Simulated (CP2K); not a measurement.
Consider vinyloxirane at its PBE geometry (Å).

```xyz
11

C     1.7040    0.4379    0.2540
C     0.8838   -0.5149   -0.2015
C    -0.5509   -0.6295    0.1560
C    -1.5590    0.3593   -0.2990
O    -1.0971    0.3513    1.0704
H     1.3450    1.1976    0.9490
H     2.7492    0.4748   -0.0499
H     1.2558   -1.2880   -0.8802
H    -0.9140   -1.6484    0.3353
H    -1.2187    1.2116   -0.8936
H    -2.5982    0.0483   -0.4406
```

Method: CP2K XAS_TDP, all-electron GAPW, PBEh(45%), aug-cc-pVDZ, TDA, GW2X-corrected core level, no relativity.

**Question.** Where do the C K-edge lines lie, and how strong are they?

Leading lines: C1 286.99 eV, C2 287.22 eV, C3 290.60 eV and C4 290.56 eV. The leading line of an atom is its first one with 35 % of the strongest within 2.5 eV of its lowest line over the strength cut. Core ionisation energies at this level: C2 292.29, C3 293.73, C1 292.05 and C4 293.67 eV.

The first six lines of each atom with a strength over 0.0015:

```csv
atom,energy (eV),states,"strength, one atom",above the computed threshold
C1 (bonded to C and 2 H),286.99,1,0.0499,
,290.23,1,0.0065,
,290.81,1,0.0085,
,291.22,1,0.0033,
,291.35,1,0.0038,
,291.83,1,0.0032,
C2 (bonded to 2 C and H),287.22,1,0.0503,
,290.29,1,0.0124,
,292.67,1,0.0036,yes
,292.95,1,0.0090,yes
,293.40,1,0.0017,yes
,293.75,1,0.0051,yes
"C3 (bonded to 2 C, O and H)",290.60,1,0.0254,
,291.61,1,0.0196,
,292.11,1,0.0129,
,292.45,1,0.0201,
,292.74,1,0.0019,
,293.93,1,0.0032,yes
"C4 (bonded to C, O and 2 H)",290.56,1,0.0421,
,291.67,1,0.0019,
,291.77,1,0.0198,
,292.24,1,0.0166,
,292.76,1,0.0030,
,293.31,1,0.0043,
```

Lines are vertical, at one geometry, with no vibrational structure. GW2X ionisation energies and lines can be off by 1 to 2 eV either way, and a good line position may hide errors that cancel. These values hold no scalar relativity, about 0.1 eV for C 1s. Rydberg lines, and the discretised continuum above threshold, depend on the basis and the box.

Measured cost: 28 s on 2 threads of Arm Neoverse V2, shared host (CP2K, core-level spectrum, PBEh(45%), all-electron, C4H6O, 11 atoms, basis aug-cc-pVDZ).

[Banner, clock and machine lines of the logs are left out without a mark of their own.]

[Logs are printed without paths, hosts, clocks, repeated set-up lines and the standing remarks that a program may print on its own settings, such as how far it seeks lower states.]

[Hosts, paths, dates, database ids (printed as entryN), source tags and the programs' standing remarks are cut or masked in the printed files.]
